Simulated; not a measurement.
# Vibrations at V_B-H2 in BP (F-43m)

Aim: the vibrational modes that V_B-H2 brings to BP (F-43m) at charge 0. Model: a cell of 64 host atoms with 1 B taken out and 2 H put in, relaxed beforehand.

Method: plane-wave PAW DFT, LDA; finite-displacement force constants among the atoms nearest to a defect, the others at rest.

**1. The structure**

The cell holds 65 atoms: 31 B, 32 P and 2 H. Its edges and angles: a = 8.981 Å, b = 8.981 Å, c = 8.981 Å, α = 90.0°, β = 90.0°, γ = 90.0°. It derives from BP (space group F-43m). Nearest the centre at fractional (0.500, 0.500, 0.500): H65 at 0.79 Å, H64 at 0.80 Å, P53 at 2.05 Å, P46 at 2.05 Å, P31 at 2.11 Å, P8 at 2.12 Å, B50 at 3.17 Å, B42 at 3.17 Å.

The cell's shortest repeat is 9.0 Å.

**2. Vibrational modes, charge 0, moment 1**

Displacing only the atoms next to the defect is far cheaper than the whole cell and serves for modes that stay there; each atom costs up to six self-consistent solves.

The 6 atoms nearest to the defect's starting centre are displaced in turn, the others stay at rest.

Input file phon.q0_M1/input.yaml:

```yaml
crystal:
  lattice:
    - [8.98063008, 0.0, 0.0]
    - [0.0, 0.0, -8.98063008]
    - [0.0, 8.98063008, 0.0]
  atoms:
    - { symbol: B, position: [0.00027381513, -0.0002992378, -0.00024919607] }
    - { symbol: B, position: [-0.00038954242, 0.24933867234, 0.2494999753] }
    - { symbol: B, position: [0.25066414134, -0.00087347066, 0.25002639741] }
    - { symbol: B, position: [0.250556346, 0.24867256529, -0.00119542319] }
    - { symbol: P, position: [0.12632491373, 0.12515916001, 0.37459594293] }
    - { symbol: P, position: [0.12333179579, 0.37340308343, 0.12197742798] }
    - { symbol: P, position: [0.37592975082, 0.12147296446, 0.12212775552] }
    - { symbol: P, position: [0.36594515656, 0.36535392558, 0.36017995017] }
    - { symbol: B, position: [0.00323628572, -0.00029992253, 0.4997502281] }
    - { symbol: B, position: [-0.00060652539, 0.25000512898, 0.74932121051] }
    - { symbol: B, position: [0.25066423505, 0.00027460099, 0.74947471122] }
    - { symbol: B, position: [0.25024249198, 0.25017676724, 0.50081633331] }
    - { symbol: P, position: [0.12514317628, 0.1249369652, 0.87381757111] }
    - { symbol: P, position: [0.12509949948, 0.37590132317, 0.62499272897] }
    - { symbol: P, position: [0.37645914861, 0.12531349061, 0.6243933057] }
    - { symbol: P, position: [0.37547772024, 0.37526260958, 0.87484577997] }
    - { symbol: B, position: [2.458179e-05, 0.49970127718, -0.00024896796] }
    - { symbol: B, position: [-0.00060651407, 0.74939700062, 0.25018042153] }
    - { symbol: B, position: [0.24565591351, 0.49914868239, 0.24488999129] }
    - { symbol: B, position: [0.25055600709, 0.75072957357, 0.00069451425] }
    - { symbol: P, position: [0.12509951346, 0.62350031206, 0.37450882271] }
    - { symbol: P, position: [0.12514302651, 0.87446479749, 0.1256839736] }
    - { symbol: P, position: [0.37547738328, 0.62413880696, 0.12465354066] }
    - { symbol: P, position: [0.37645895372, 0.87408709207, 0.37510804401] }
    - { symbol: B, position: [-0.00027787797, 0.49970068841, 0.49975116272] }
    - { symbol: B, position: [-0.00038966052, 0.75006307199, 0.75000024462] }
    - { symbol: B, position: [0.24565788937, 0.50025189357, 0.75460852604] }
    - { symbol: B, position: [0.25024450434, 0.74922281278, 0.4986853365] }
    - { symbol: P, position: [0.12333111485, 0.62599748281, 0.87752244937] }
    - { symbol: P, position: [0.1263248534, 0.87424264882, 0.62490437451] }
    - { symbol: P, position: [0.36594374205, 0.63405030797, 0.6393240729] }
    - { symbol: P, position: [0.37593108018, 0.8779300153, 0.87737363304] }
    - { symbol: B, position: [0.5014472104, -0.00029907039, -0.00024875345] }
    - { symbol: B, position: [0.49927740476, 0.24545269361, 0.24503310131] }
    - { symbol: B, position: [0.75005108692, -0.00075108147, 0.25027448218] }
    - { symbol: B, position: [0.75070517931, 0.25044037624, -0.00041320796] }
    - { symbol: P, position: [0.62495961352, 0.12485376436, 0.37456939836] }
    - { symbol: P, position: [0.62495473056, 0.37466535991, 0.12456832354] }
    - { symbol: P, position: [0.8750416414, 0.12420155346, 0.12472320365] }
    - { symbol: P, position: [0.87543947955, 0.37441135239, 0.37441909919] }
    - { symbol: B, position: [0.50058866454, -0.00029972949, 0.49975111087] }
    - { symbol: B, position: [0.50009122855, 0.25059354577, 0.74927937171] }
    - { symbol: B, position: [0.75005068157, 0.00015294043, 0.74922650217] }
    - { symbol: B, position: [0.75255458489, 0.24769164851, 0.49956917912] }
    - { symbol: P, position: [0.62598425249, 0.12566802575, 0.87449946965] }
    - { symbol: P, position: [0.63446377354, 0.36873634953, 0.62938913027] }
    - { symbol: P, position: [0.87737984434, 0.1229895774, 0.6237403271] }
    - { symbol: P, position: [0.87624761021, 0.37609345252, 0.87535789816] }
    - { symbol: B, position: [0.5002478071, 0.49970060292, -0.00024980988] }
    - { symbol: B, position: [0.50009152767, 0.74880700534, 0.25022081123] }
    - { symbol: B, position: [0.75120206949, 0.50018633313, 0.24887463947] }
    - { symbol: B, position: [0.75070489537, 0.74896136102, -8.656275e-05] }
    - { symbol: P, position: [0.63445769387, 0.63065944948, 0.37011636582] }
    - { symbol: P, position: [0.62598550928, 0.87373278786, 0.12500170325] }
    - { symbol: P, position: [0.87624645602, 0.62330934411, 0.12414407852] }
    - { symbol: P, position: [0.87737861207, 0.87641133181, 0.37575939899] }
    - { symbol: B, position: [0.49927795853, 0.75394916376, 0.75446860434] }
    - { symbol: B, position: [0.75120406181, 0.49921506616, 0.75062743011] }
    - { symbol: B, position: [0.75255297361, 0.75170769765, 0.49993037855] }
    - { symbol: P, position: [0.62495494533, 0.62473589225, 0.8749324131] }
    - { symbol: P, position: [0.62495948716, 0.87454672043, 0.62493193124] }
    - { symbol: P, position: [0.87543961402, 0.62498927779, 0.62508198114] }
    - { symbol: P, position: [0.87504164461, 0.87520006853, 0.87477804784] }
    - { symbol: H, position: [0.47119432545, 0.46175201362, 0.42483895409] }
    - { symbol: H, position: [0.47119536479, 0.53765798781, 0.57466518139] }
  host:
    repeats: [2, 2, 2]
    atoms:
      - { symbol: B, position: [0.0, 0.0, 0.0] }
      - { symbol: B, position: [0.0, 0.5, 0.5] }
      # ... 6 more atoms of the perfect host
basis:
  ecutwfc: 420
  xc_grid: 2
hamiltonian:
  xc: lda
kpoints:
  mp_grid: { grid: [1, 1, 1] }
magnetization:
  spin_polarized: true
  initial_magnetization: 1
  spin_locking: { lock_magnetization: hard }
scf:
  occupations: { method: fermi_dirac, width: 0.01 }
  max_iter: 60
output: {}
checkpoint:
  read: "../q0_M1.relax_smeared.run"
  write: "../phon.q0_M1.run"
  compress: false
  write_wavefunctions: false
  write_every: 100000
phonons:
  supercell: [1, 1, 1]
  displaced_sites: [7, 30, 45, 52, 63, 64]
```

Command:

```sh
$ dft run input.yaml --threads 4 --pin off --max-ram 7536MiB --backend cpu --events-out ev --progress --plain --runs-dir out
```

Numbers of over 12 decimals in the logs are rounded to 6 here.

The program printed:

```text
[... repeated set-up lines and file paths are left out, and long positions are rounded to six places ...]
Warning: the atoms were moved onto the symmetric positions of the space group found under crystal.symmetry.tolerance 1.0e-5 (fractional; [...]
Warning: checkpoint.read: the run can stay near the saved state's solution: 14 site(s) moved relative to the saved geometry (max |Δs| = 4.263e-6 fractional); [...]
Engine: dft, aarch64-unknown-linux-gnu
Pseudopotentials: kind: paw
Pseudopotential: B, paw, valence charge 3, recommended cutoff 420 eV (normal), B.paw
Pseudopotential: P, paw, valence charge 5, recommended cutoff 420 eV (normal), P.paw
Pseudopotential: H, paw, valence charge 1, recommended cutoff 420 eV (normal), H.paw
Functional definition: SPW92
  exchange = slater_x
  correlation = pw_c
Crystal: 65 atoms, lattice volume = 724.303 Å³
Basis set: ecut = 420 eV, 14147 PW (Γ), exchange–correlation on 128×128×128 points (8 copies of the dense FFT grid, shifted against one another)
Bands: 193, of which v1, the nominal top of the filled ones, is band 128 counted from 1 (127 counted from 0)
Symmetry: 2 space group operations
k-points: 1
Non-local potential: B, projectors of the file, l = 0: 2, l = 1: 2, l = 2: 1
Non-local potential: P, projectors of the file, l = 0: 2, l = 1: 2, l = 2: 2
Non-local potential: H, projectors of the file, l = 0: 2, l = 1: 1
PAW form: soft (Blöchl's): semilocal exchange-correlation on the pseudo side does not see the compensation charge
PAW frozen core: B, regenerated for the run's functional, and the local potential with it (the file was generated under x = pbe(κ = 0.804, μ = 0.219515), c = pbe(β = 0.066725))
PAW frozen core: P, regenerated for the run's functional, and the local potential with it (the file was generated under x = pbe(κ = 0.804, μ = 0.219515), c = pbe(β = 0.066725))
PAW one-centre angular grid: B, 110 points (default); XC on 64 Gauss nodes
PAW one-centre angular grid: P, 110 points (default); XC on 64 Gauss nodes
PAW one-centre angular grid: H, 110 points (default); XC on 64 Gauss nodes
Initial density: read from a saved state, or passed on in memory by an earlier SCF of this step, an earlier step, the calling program or the single point that the run made first, carried with its atoms to this geometry
Starting moments: Σ|m| = 1 μB on 65 of 65 sites; this step starts from the density that it was given
Initial wavefunctions: pseudopotential atomic-orbital guess
Functional: x = slater, c = lda
iter 1 solved again at ethr=3.00e-8 eV; its pass at ethr=3.10e-3 eV (dr2=7.65e-5 eV) is discarded
SCF iter   1: F=—  HF=-27923.964631 eV  |F-HF|=—  |Δ(HF+E_count)|=         —  Δρ=1.26e-6 (↑1.23e-6 ↓1.26e-6)  dr2=3.38e-8  dr2_m=7.49e-10  M=1.000 μB ∫|m|=1.068 μB  β_m=0.30  ethr=3.00e-8  ⟨swp⟩=9.5  Hψ=3800  notcnv=0  defer=25
preconditioner: auto → Resta (q_TF=auto, 2.293 Å⁻¹)  ε∞=5.1  [insulator: Δε(μ)=0.463 eV  Ē_g=10.868 eV  σ=0.010 eV  W_gap=1.00  n_scr=146 (ndim 8)  ℏωp=22.0 eV  f_vac=0.000  D(μ)=0.00/eV (n_scr^D=0)  ε∞_Penn≈5.1]
spin=Collinear: Resta preconditioning applied to the charge; magnetization (m = ρ↑ − ρ↓) channel mixes plain (no charge-response kernel on spin).
SCF iter   2: F=—  HF=-27923.965285 eV  |F-HF|=—  |Δ(HF+E_count)|=   6.53e-4  Δρ=9.23e-7 (↑9.06e-7 ↓9.23e-7)  dr2=1.87e-8  dr2_m=3.76e-10  M=1.000 μB ∫|m|=1.068 μB  β_m=0.65  ethr=1.33e-11  ⟨swp⟩=3.5  Hψ=869  notcnv=0  defer=18
SCF iter   3: F=—  HF=-27923.965285 eV  |F-HF|=—  |Δ(HF+E_count)|=   3.14e-9  Δρ=3.33e-7 (↑3.33e-7 ↓3.28e-7)  dr2=3.47e-9  dr2_m=6.55e-12  M=1.000 μB ∫|m|=1.068 μB  β_m=0.57  ethr=7.32e-12  ⟨swp⟩=2.0  Hψ=509  notcnv=0  defer=18
SCF iter   4: F=—  HF=-27923.965285 eV  |F-HF|=—  |Δ(HF+E_count)|=  8.84e-10  Δρ=1.69e-7 (↑1.69e-7 ↓1.68e-7)  dr2=7.60e-10  dr2_m=3.14e-12  M=1.000 μB ∫|m|=1.068 μB  β_m=0.76  ethr=1.36e-12  ⟨swp⟩=2.5  Hψ=472  notcnv=0  defer=18
[...]
SCF 12 converged in 7 iterations: F = -27923.965257 eV  dr2 = 1.23e-12
[...]
SCF 13 converged in 3 iterations: F = -27923.965263 eV  dr2 = 4.49e-12
[...]
SCF 14 converged in 7 iterations: F = -27923.965229 eV  dr2 = 3.40e-12
[...]
SCF 15 converged in 4 iterations: F = -27923.965229 eV  dr2 = 6.79e-13
[...]
SCF 16 converged in 7 iterations: F = -27923.965231 eV  dr2 = 3.22e-12
[...]
SCF 17 converged in 4 iterations: F = -27923.965234 eV  dr2 = 7.01e-13
[...]
SCF 18 converged in 7 iterations: F = -27923.965236 eV  dr2 = 3.58e-12
[...]
SCF 19 converged in 4 iterations: F = -27923.965230 eV  dr2 = 8.11e-13
SCF converged after 5 iterations
Magnetization: 1.0000 μB (128.0000 up, 127.0000 down)
Absolute magnetization: 1.0714 μB (∫|ρ↑−ρ↓|, with the PAW one-centre terms)
Spin contamination: 0.0014 ħ² per cell (⟨S²⟩ above its minimum at these occupations)
Per-site moments (μB) at R_I (Å): [(0.00466463, 0.801422), (0.00252811, 0.800263), (0.00367599, 0.801042), [... 62 left out ...]
Free energy (F): -27923.965285 eV
Harris-Foulkes:  -27923.965285 eV  (|F-HF|=1.46e-11)
Internal energy: -27923.965285 eV  (E = F + TS)
E sigma→0 (E₀):  -27923.965285 eV
Fermi energy:    10.087595 (↑ 10.277691, ↓ 9.946417) eV
--- Per-component energies (eV) ---
  E_band       = 732.239768
  E_kinetic    = 3967.658075
  E_local      = -2251.392231  (includes V_loc(G=0)·N_el)
  E_nonlocal   = 1497.482057
  E_hartree    = 558.863338
  E_xc         = -3029.016146
  E_vxc        = -3231.104646  (∫ρ·V_xc dr)
  E_paw        = -19538.430622  (= ΣΔE_a)
  E_vpaw       = -368.127791  (= ΣTr[D̂ρ^β])
  E_aug_tail   = -0.002425  (compensation charges beyond the density's cutoff)
  E_ewald      = -9134.303442
  E_core_change = 5.176111  (= ΣΔE_core)
  E_smearing   = -0.000000  (= −TS)
  E_closure    = -0.000000  (closes the sum)
  Σ components = -27923.965285   (vs F -27923.965285, Δ=0.00e0)
--- Forces (eV/Å), atoms counted from 1 ---
  atom   1  B      0.00021394     0.00000000     0.00000000
  atom   2  B      0.00074253     0.00050135    -0.00041262
  [... 5 atoms left out ...]
  atom   8  P      0.00052090    -0.00009082     0.00104984
  [... 3 atoms left out ...]
  atom  12  B      0.00058407    -0.00067743    -0.00056239
  [... 15 atoms left out ...]
  atom  28  B      0.00058407     0.00067743     0.00056239
  [... 2 atoms left out ...]
  atom  31  P      0.00052090     0.00009082    -0.00104984
  [... 10 atoms left out ...]
  atom  42  B      0.00001746     0.00060025     0.00044232
  [... 3 atoms left out ...]
  atom  46  P      0.00006907    -0.00055646     0.00128107
  [... 3 atoms left out ...]
  atom  50  B      0.00001746    -0.00060025    -0.00044232
  [... 2 atoms left out ...]
  atom  53  P      0.00006907     0.00055646    -0.00128107
  [... 10 atoms left out ...]
  atom  64  H     -0.00001393     0.00058312    -0.00112084
  atom  65  H     -0.00001393    -0.00058312     0.00112084
  max |Σ_I F_I| component: 1.59e-6 eV/Å
--- Band table (eV) ---
  k-point 0 ↑: bands = ["-6.2806", "-4.8583", "-4.8037", "-4.7932", [... 185 left out ...] "16.0619", "16.0779", "16.1373", "16.1400"]
  k-point 0 ↓: bands = ["-6.2659", "-4.8501", "-4.7911", "-4.7795", [... 185 left out ...] "16.0797", "16.0965", "16.1511", "16.1580"]
--- Phonons: 18 displaced members + reference (amplitude 0.0025 Å, Σ member SCF iterations 94) ---
  symmetry images taken by strict's conditions (phonons.symmetry_images: auto; settled by no image being taken that strict refuses)
  force constants formed among 6 of 65 sites (P 7, P 30, P 45, P 52, H 63, H 64); the other 59 at rest. The modes move the named sites alone.
  the frequencies, the zero-point energy and the sums are of the block with the acoustic sum rule laid on its rows. Row sums over every site: 3.4e-4 eV/Å² at the most
  transpose residual: 9.0e-5 eV/Å²
  largest component of a force at the reference: 1.3e-3 eV/Å on a named site, 1.7e-3 eV/Å on a site at rest
  frequencies among the named sites at Γ of the cell (cm⁻¹): 231.39 251.92 297.26 318.12 398.85 405.44 424.80 429.46 432.97 445.18 450.84 453.36 590.48 590.56 698.40 877.97 2290.43 2374.43
  unstable modes among the named sites: 0
  frequencies as built, with no sum rule (cm⁻¹): 231.39 251.92 297.26 318.12 398.85 405.45 424.81 429.46 432.97 445.18 450.84 453.36 590.47 590.57 698.42 877.97 2290.44 2374.44
  zero-point energy: 0.741541 eV/cell   skipped modes (ω ≤ 0): 0
  not written: the harmonic force-constant file, the file of eigenvectors (these modes' are written with the force constants), the density of states and the dispersion, which are of every site
```

Elapsed: 83 s, on 4 threads of Arm Neoverse V1, shared host; peak memory 1.1 GiB.

In the SCF lines HF is the Harris–Foulkes energy and dr2 the Hartree energy of the density residual, in eV; the loop may stop once dr2 is under the threshold and the program's other checks hold. Hψ counts applications of the Hamiltonian.

Frequencies (cm⁻¹): 231, 252, 297, 318, 399, 405, 425, 429, 433, 445, 451, 453, 590, 591, 698, 878, 2290, 2374.

The highest modes, neighbours within 0.3 cm⁻¹ together, with the atoms that hold the largest share of the mass-weighted motion:

| mode (cm⁻¹) | modes | mostly on | share |
| --- | --- | --- | --- |
| 2374 | 1 | 2 H atoms | 0.97 |
| 2290 | 1 | 2 H atoms | 0.97 |
| 878 | 1 | 2 H atoms | 0.95 |
| 698 | 1 | 2 H atoms | 0.93 |
| 591 | 2 | 2 H atoms | 0.72 |
| 453 | 1 | 4 P atoms | 0.99 |
| 451 | 1 | 4 P atoms | 0.99 |
| 445 | 1 | 4 P atoms | 0.99 |
| 433 | 1 | 2 P atoms | 0.94 |
| 429 | 1 | 2 P atoms | 0.94 |
| 425 | 1 | 4 P atoms | 0.94 |

Displacements in the mode at 2374 cm⁻¹, the longest set to 1:

| atom | x | y | z |
| --- | --- | --- | --- |
| H64 | 0.59 | 0.55 | -0.59 |
| H65 | 0.59 | -0.55 | 0.59 |
| P31 | -0.02 | 0.01 | -0.02 |
| P8 | -0.02 | -0.01 | 0.02 |

**3. Outcome**

```yaml
atoms_displaced: 6
highest_modes: 2374, 2290, 878, 698 cm⁻¹
highest_mode_lies_on: 2 H atoms, share 0.97
```

What this shows: The highest mode among the displaced atoms lies at 2374 cm⁻¹, with a share of 0.97 on 2 H atoms. More than 3 % above the host's highest zone-centre mode (835 cm⁻¹, from a linear-response run of the host's unit cell, which may be at another functional or a lower cutoff, so it is good to some per cent) lie 2374 cm⁻¹ (2 H atoms), 2290 cm⁻¹ (2 H atoms), 878 cm⁻¹ (2 H atoms). A mode above the host's spectrum can't spread into the crystal, and holding atoms can only lower the highest mode, so that one is local unless the host has higher modes off the zone centre. In the relaxed cell the nearest neighbours of H64 are P8 at 1.41 Å, H65 at 1.51 Å and P53 at 2.17 Å. The highest mode is shared by several hydrogen atoms, so no shift for one replaced atom is given for it. Limits: harmonic modes at zero temperature, the far atoms held, one cell of 65 atoms sampled at the zone centre, and LDA's own bond lengths, which move frequencies by a few per cent.

[Logs are printed without paths, hosts, clocks, repeated set-up lines and the standing remarks that a program may print on its own settings, such as how far it seeks lower states.]

[Hosts, paths, dates, database ids (printed as entryN), source tags and the programs' standing remarks are cut or masked in the printed files.]

[For some hosts the program warned that the k-mesh of the response run may be too coarse for force constants and the static dielectric constant; such warnings are not shown here.]
